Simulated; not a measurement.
# Lattice dynamics of BeH2 (model cell, started as fluorite), part 2 of 2

How does BeH2 (model cell, started as fluorite) vibrate, and is this structure a minimum?

DFT PBEsol, scalar-relativistic, plane waves, PAW.

So far. Step 4 (Tight relaxation): The forces vanish by symmetry and the pressure is 0.001 GPa, within the tolerances set. The cell now holds 5.09 Å³/atom. The relaxed cell has a = 3.939 Å (conventional setting).

The structure was built from a prototype and need not be the compound's stable phase.

## 5. Response at finite wavevector

Stability and thermal properties need the whole zone. Linear response on a 4×4×4 q mesh gives force constants as far as a supercell of that size would.

File input.yaml:

```yaml
crystal:
  lattice:
    - [0.0, 1.9694231691, 1.9694231691]
    - [1.9694231691, 0.0, 1.9694231691]
    - [1.9694231691, 1.9694231691, 0.0]
  atoms:
    - { symbol: Be, position: [0.0, 0.0, 0.0] }
    - { symbol: H, position: [0.25, 0.25, 0.25] }
    - { symbol: H, position: [0.75, 0.75, 0.75] }
kpoints:
  mp_grid: { grid: [16, 16, 16] }
hamiltonian:
  xc: pbesol
scf:
  occupations: { method: methfessel_paxton, width: 0.15 }
output:
  eigenvalues: true
phonons:
  method: dfpt
  qmesh: [4, 4, 4]
  temperatures: { t_max: 1000, t_step: 50 }
  qpath:
    path:
      - [[0.0, 0.0, 0.0], [0.5, 0.0, 0.5], [0.625, 0.25, 0.625]]
      - [[0.375, 0.375, 0.75], [0.0, 0.0, 0.0], [0.5, 0.5, 0.5], [0.5, 0.25, 0.75], [0.5, 0.0, 0.5]]
    npoints: 10
```

The run is started by

```sh
dft run input.yaml --threads 4 --pin off --max-ram 7168MiB --backend cpu --events-out ev --progress --plain --runs-dir out
```

Numbers of over 12 decimals in the logs are rounded to 6 here.

Output:

```text
Warning: phonons: the dynamical matrix that this run interpolates holds no multipole term above the dipole-dipole one, and a site of this crystal is no centre of inversion, so its interpolated transverse optical and acoustic branches and sound speeds can stay off near Gamma, and the density of states and the thermodynamics with them. What a run solves at a wave vector of phonons.qpoints, Gamma apart, where the deck admits one, is free of this, and under fd what a larger phonons.supercell samples
[...]
Crystal: 3 atoms, lattice volume = 15.277 Å³
Basis set: ecut = 420 eV, 307 PW (Γ), exchange–correlation on 40×40×40 points (8 copies of the dense FFT grid, shifted against one another)
Bands: 6, of which v1, the nominal top of the filled ones, is band 2 counted from 1 (1 counted from 0)
Symmetry: 48 space group operations
k-points: 145 of 4096
[...]
SCF iter   1: F=—  HF=-120.454554 eV  |F-HF|=—  |Δ(HF+E_count)|=         —  Δρ=6.58e-3  dr2=4.74e-3  ethr=1.77e-3  ⟨swp⟩=5.0  Hψ=7471  notcnv=0
[...]
SCF iter   6: F=-120.454303 eV  HF=-120.454303 eV  |F-HF|=1.82e-12  |Δ(HF+E_count)|=  2.14e-10  S|Δr|=    0.00e0  Δρ=3.31e-7  dr2=7.92e-12  ethr=1.00e-12  ⟨swp⟩=4.3  Hψ=3247  notcnv=0
SCF 1 converged in 6 iterations: F = -120.454303 eV  dr2 = 7.92e-12
[...]
SCF iter   1: F=—  HF=-120.454303 eV  |F-HF|=—  |Δ(HF+E_count)|=         —  Δρ=2.58e-7  dr2=4.27e-12  ethr=6.23e-9  ⟨swp⟩=3.1  Hψ=10107  notcnv=0
eigensolver tolerance schedule: the retry pair's looser diagonalisation over-reported the residual by 58306.44 of it (diagonalisation noise at 0.13 of the residual, at the tolerance the schedule requests for it); recorded, not acted on — ethr = c·dr2/N_el stays at c = 1.0e-1
[...]
SCF iter   2: F=-120.454303 eV  HF=-120.454303 eV  |F-HF|=5.40e-13  |Δ(HF+E_count)|=   1.33e-8  S|Δr|=    0.00e0  Δρ=1.79e-7  dr2=2.42e-12  ethr=1.00e-12  ⟨swp⟩=3.6  Hψ=3271  notcnv=0
SCF 2 converged in 2 iterations: F = -120.454303 eV  dr2 = 2.42e-12
phonons: the bands overlap, so this run is a metal and interpolates without the dipole-dipole term. If the crystal is really an insulator or semiconductor, its LO-TO splitting is missing
NSCF: frozen V_eff on 145 k-points
[...]
DFPT response loops at q = (0, 0, 0) (fractional): preconditioner auto → Kerker (q_TF=auto, 2.182 Å⁻¹) (partly filled bands, converged f_vac=0.000); β = 1.00, the filter's whole step (`scf.mixing.beta` (0.50) is not read by the response loops under this deck's `scf.mixing.preconditioner`; to damp them name `kerker` or `kerker_dos`, under which they read `scf.mixing.beta`, and type it under 1.00, their step now; both keys bind the ground state too); Broyden in place of MSR1
[...]
SCF converged after 6 iterations
[...]
Free energy (F): -120.454303 eV
[...]
Internal energy: -120.453699 eV  (E = F + TS)
E sigma→0 (E₀):  -120.454152 eV
Entropy (-TS):   -0.000604 eV (-0.201 meV/atom)
Fermi energy:    6.235849 eV
[...]
--- Band table (eV; the first three rows and the last of 145) ---
[...]
--- Phonons (Γ-DFPT): 2 representative perturbations + reference (Σ response iterations 7) ---
  ASR residual: 1.502e-4 → 0.000e0 eV/Å²; symmetrization residual: 2.621e-8 eV/Å²
  ASR residual per site (eV/Å²): 1.53e-5 1.50e-4 1.50e-4
  Γ frequencies (cm⁻¹): 0.00 0.00 0.00 444.89 444.89 444.89 1218.36 1218.36 1218.36
--- Phonons (arbitrary-q DFPT): 8 irreducible q on the 4×4×4 mesh ---
  q = [0.0000, 0.0000, 0.0000] (star 1, of the zone-centre solve; hermiticity 1.72e-8, symmetrization 8.84e-15): -0.00 -0.00 0.00 444.89 444.89 444.89 1218.36 1218.36 1218.36
  q = [0.0000, 0.0000, 0.2500] (star 8, 2 solved perturbations on 2176 of 4096 k-point pairs; hermiticity 4.70e-9, symmetrization 1.22e-14): -70.36 -70.36 200.25 643.63 694.32 694.32 1115.19 1128.39 1128.39
[...]
q = [0.0000, 0.2500, 0.2500] (star 6, 4 solved perturbations in 3616 linear systems a pass and spin channel, the states on 1160 of 4096 k-point pairs; hermiticity 9.06e-9, symmetrization 5.88e-15): -341.53 -341.53 27.96 27.96 339.65 658.83 1158.33 1230.81 1230.81
[...]
sum rule: each row above includes the acoustic sum rule's correction from the zone centre's row sums; it moved no ω² by more than (6.37 cm⁻¹)²
  mesh force constants: q→R imaginary residual 1.70e-17; ASR residual 1.502e-4 → 0.000e0 eV/Å²; symmetrization residual 2.220e-15 eV/Å²
  interpolated dispersion: 62 rows × 9 modes
  density of states and harmonic sums: on the 28×28×28 q-mesh, interpolated from the force constants of a 4×4×4 supercell (no non-analytic term)
  largest difference from the sums on the solved wave vectors: F 6.94e-2 eV, S 9.71e-5 and C_V 2.75e-5 eV/K
  zero-point energy: 0.312536 eV/cell   skipped modes (ω ≤ 0): 1856, of them read as no rigid motion or as one in doubt: 1853 (3.008e0 modes/cell left out, lowest -1502.13 cm⁻¹)   left out of the sums: 3.34e-1 of the cell's modes: C_V's classical limit lies that fraction below 3 k_B per atom; for a crystal, a wire or a layer, F and S can be off by more, and a phonons.interpolated_qmesh denser along its periods is the remedy for the sampling
```

Wall time 44 s (4 threads of Arm Neoverse V2, shared host); peak memory 1.1 GiB; 2.8 min of CPU time.

Reading the cycles: dr2 is the Hartree energy of the density residual (eV), the measure of convergence; HF is the Harris–Foulkes estimate of the energy, which meets the free energy F at convergence.

Numbers from this step:

```
sum-rule residual before enforcement                    : 1.50e-4 eV/Å²
lowest frequency on the path                            : -1502 cm⁻¹
point group                                             : m-3m
highest frequency on the path or at a solved wavevector : 1369 cm⁻¹
highest optical mode at the zone centre (no LO-TO term) : 1218 cm⁻¹
lowest optical zone-centre mode                         : 444.9 cm⁻¹
lowest mode on the q mesh (acoustic modes at Γ apart)   : -1502 cm⁻¹
```

Frequencies (cm⁻¹) solved at each irreducible wavevector; negative means imaginary. Frequencies by wavevector, by row:

```
q in reciprocal lattice units  star  mode 1  mode 2  mode 3  mode 4  mode 5  mode 6  mode 7  mode 8  mode 9
                        0 0 0     1       0       0       0   444.9   444.9   444.9    1218    1218    1218
                     0 0 0.25     8   -70.4   -70.4   200.2   643.6   694.3   694.3    1115    1128    1128
                     0 0 -0.5     4    50.8    50.8   206.1   830.3   937.8    1016    1016    1023    1023
                  0 0.25 0.25     6  -341.5  -341.5      28      28   339.6   658.8    1158    1231    1231
                  0 0.25 -0.5    24  -735.5  -393.7  -154.3   130.5   471.7   490.8    1215    1235    1293
                 0 0.25 -0.25    12  -884.5  -164.9   -83.7   143.1   748.2   832.8    1004    1091    1286
                  0 -0.5 -0.5     3   -1502  -774.5  -774.5  -207.5  -207.5   474.1    1322    1322    1357
              0.25 -0.5 -0.25     6  -915.4  -863.3  -236.9   265.8   265.8   989.7   989.7    1353    1369
```

Interpolated from a 4×4×4 q mesh. Phonon branches along the path, in cm⁻¹:

```
    point  branch 1  branch 2  branch 3  branch 4  branch 5  branch 6  branch 7  branch 8  branch 9
        Γ         0         0         0       445       445       445      1218      1218      1218
  halfway      -342      -342        28        28       340       659      1158      1231      1231
        X     -1502      -774      -774      -208      -208       474      1322      1322      1357
  halfway     -1380      -704      -586      -191      -185       469      1309      1315      1360
        U     -1119      -533      -151      -132       399       476      1253      1282      1354
jump to K     -1119      -533      -151      -132       399       476      1253      1282      1354
  halfway      -680      -121       -50       207       888       940       950       965      1258
        Γ         0         0         0       445       445       445      1218      1218      1218
  halfway       -70       -70       200       644       694       694      1115      1128      1128
        L        51        51       206       830       938      1016      1016      1023      1023
  halfway      -622      -317      -140       281       398       949       993      1262      1272
        W      -915      -863      -237       266       266       990       990      1353      1369
  halfway     -1273      -755      -217      -175       -99       488      1245      1348      1363
        X     -1502      -774      -774      -208      -208       474      1322      1322      1357
```

The phonon branches as a text plot (rows in cm⁻¹):

```
   1309 |        ****************                     ***********
   1190 |********          **    ***********       ***      **
   1070 |   ***             **** ***        ********       *
    950 |   ***                **              *************
    831 |                    *****            * ***
    711 |  *   *            ***   **        ****   **       *
    591 | *                **       *     ***        *       *
    472 |**      ***********         *****          *         ***
    352 |  **  **         *         *                ***   **
    233 |   ***          *     *****       ********   ****** *
    113 | **                 **  *  **  ***        **       **
     -7 |**    *            *   **** *******   ***** *
   -126 |  **   ****   **********   *       ***    *****      *
   -246 |    **     ****    *     **                *   *********
   -366 |      **       *  *                          *
   -485 |       *         *      *                   * *      *
   -605 |        *     ***                            * *
   -725 |         ******        *                      *    *****
   -844 |        *             *                        ****
   -964 |                  ****                          ***
  -1083 |                 *                                 *
  -1203 |         **     *                                   *
  -1323 |              **                                     *
  -1442 |           ***                                        **
         Γ           X  U|K            Γ         L        W     X
```

Tetrahedra on a 28×28×28 mesh, mean over bins of 25 cm-1. Interpolated from a 4×4×4 q mesh. Phonon density of states against wavenumber; read off at these points:

```
wavenumber (cm⁻¹)  phonon density of states (1/cm⁻¹/cell)
            -1512                                       0
            -1438                                  1.1e-4
            -1362                                  1.8e-4
            -1288                                  2.4e-4
            -1212                                  3.1e-4
            -1112                                  4.2e-4
            -1038                                  5.7e-4
             -962                                  8.7e-4
             -888                                 0.00142
             -812                                  0.0014
             -738                                 0.00248
             -662                                 0.00221
             -588                                 0.00199
             -512                                  0.0018
             -412                                 0.00164
             -338                                 0.00164
             -262                                 0.00189
             -188                                 0.00898
             -162                                  0.0105
             -112                                 0.00748
              -38                                 0.00356
               38                                 0.00222
              112                                 0.00223
              188                                 0.00473
              262                                 0.00512
              362                                 0.00277
              438                                 0.00327
              462                                 0.00508
              512                                  0.0026
              588                                 0.00232
              662                                 0.00245
              738                                 0.00277
              812                                 0.00321
              888                                 0.00369
              912                                 0.00458
              962                                 0.00226
             1062                                 0.00531
             1138                                 0.00647
             1212                                  0.0106
             1238                                  0.0108
             1288                                 0.00972
             1362                                 0.00427
```

Phonopy on the run's constants, 21x21x21 mesh, Gaussian sigma 20.8 cm-1. Interpolated from a 4×4×4 q mesh. The partial phonon density of states by wavenumber; read off at these points; values in 1/cm⁻¹/cell:

```
wavenumber (cm⁻¹)       Be        H
          -1400.0        0   1.3e-4
          -1300.0        0   2.4e-4
          -1200.0        0   3.9e-4
          -1100.0        0   4.5e-4
          -1000.0   1.0e-5   6.4e-4
           -900.0   4.0e-5  0.00138
           -800.0   5.0e-5  0.00143
           -726.4   8.0e-5  0.00251
           -700.0   7.6e-5  0.00229
           -600.0   1.4e-4  0.00207
           -500.0   1.7e-4  0.00162
           -400.0   3.4e-4  0.00136
           -300.0   5.6e-4   9.9e-4
           -200.0  0.00723   7.7e-4
           -158.3  0.00946   7.2e-4
           -100.0  0.00672   3.5e-4
              0.0  0.00135   9.4e-5
            100.0  0.00212   2.9e-4
            200.0  0.00385   4.7e-4
            244.9  0.00423   6.3e-4
            300.0  0.00362   9.2e-4
            400.0  0.00153  0.00117
            464.8  0.00249  0.00156
            500.0  0.00128  0.00171
            600.0   2.8e-4  0.00192
            700.0   1.5e-4  0.00234
            800.0   8.7e-5  0.00312
            900.0   3.3e-5  0.00365
           1000.0   1.8e-5  0.00473
           1100.0   1.0e-5  0.00578
           1200.0   2.1e-5  0.00916
           1234.5   3.0e-5   0.0105
           1300.0   3.0e-5  0.00975
           1400.0        0   3.5e-4
```

Symmetry leaves 8 wavevectors to solve. The lowest mode among them, the acoustic zeros apart, lies at q = (0, -0.5, -0.5) and is imaginary, 1502.1i cm⁻¹, so the energy falls along it.

## 6. Another isotope

An isotope changes the mass and not the force constants, so no new electronic calculation is needed; the shifts show which modes move this element.

The same force constants with the mass of H changed from 1.008 to 2.014 u (phonopy, no LO-TO term). Both lists are sorted by frequency; levels can cross, so a row need not hold one and the same mode. Modes under 3 cm⁻¹ are left out. Isotope shifts, by row:

```
          q  rank  natural mass (cm⁻¹)  changed mass (cm⁻¹)
      0 0 0     4                444.9                342.2
      0 0 0     5                444.9                342.2
      0 0 0     6                444.9                342.2
      0 0 0     7                 1218                861.9
      0 0 0     8                 1218                861.9
      0 0 0     9                 1218                861.9
   0 0 0.25     1               -70.36               -69.35
   0 0 0.25     2               -70.36               -69.35
   0 0 0.25     3                200.2                184.9
   0 0 0.25     4                643.6                492.7
   0 0 0.25     5                694.3                498.2
   0 0 0.25     6                694.3                498.2
   0 0 0.25     7                 1115                789.7
   0 0 0.25     8                 1128                798.4
   0 0 0.25     9                 1128                798.4
   0 0 -0.5     1                50.76                50.67
   0 0 -0.5     2                50.76                50.67
   0 0 -0.5     3                206.1                  199
   0 0 -0.5     4                830.3                608.2
   0 0 -0.5     5                937.8                663.4
   0 0 -0.5     6                 1016                720.3
   0 0 -0.5     7                 1016                720.3
   0 0 -0.5     8                 1023                723.5
   0 0 -0.5     9                 1023                723.5
0 0.25 0.25     1               -341.5               -244.7
0 0.25 0.25     2               -341.5               -244.7
0 0.25 0.25     3                27.96                27.58
0 0.25 0.25     4                27.96                27.58
0 0.25 0.25     5                339.6                337.5
0 0.25 0.25     6                658.8                466.1
0 0.25 0.25     7                 1158                824.8
0 0.25 0.25     8                 1231                871.6
0 0.25 0.25     9                 1231                871.6
```

A mode of this element alone would shift by -29.26 %. The highest zone-centre frequency without the field goes from 1218.4 to 861.9 cm⁻¹ (-29.3 %). The product of the frequency ratios over all optical modes at Γ is 0.161; the product rule, (m/m′)^(3k/2) (M′/M)^(3/2) with k = 2 such atoms and M the mass of the cell, gives 0.161.

## 7. Results

| Property | Result |
| --- | --- |
| space group after relaxation (within 0.01 Å) | Fm-3m |
| volume per atom | 5.09 Å³ |
| electronic character | no gap on this mesh |
| highest optical mode at the zone centre (no LO-TO term) | 1218 cm⁻¹ |
| lowest optical zone-centre mode | 445 cm⁻¹ |
| lowest mode on the q mesh (acoustic modes at Γ apart) | -1502 cm⁻¹ |
| highest frequency on the path or at a solved wavevector | 1369 cm⁻¹ |
| imaginary modes on the 4×4×4 q mesh | yes |

In words: Modes are clearly imaginary (beyond 10i cm⁻¹) at 6 of the 8 irreducible wavevectors, most at q = (0, -0.5, -0.5) (1502.1i cm⁻¹), so this structure is not a minimum of the energy. The optical modes at Γ span 445 to 1218 cm⁻¹. With no gap, or one that is small against the smearing, the frequencies hang on the k mesh and the smearing, most of all near Kohn anomalies. The starting cell was built on a prototype and not taken from a measurement, so the phase need not exist. These are harmonic frequencies at zero temperature: anharmonic shifts, linewidths and thermal expansion are left out.

[Logs are printed without paths, hosts, clocks, repeated set-up lines and the standing remarks that a program may print on its own settings, such as how far it seeks lower states.]

[Hosts, paths, dates, database ids (printed as entryN), source tags and the programs' standing remarks are cut or masked in the printed files.]
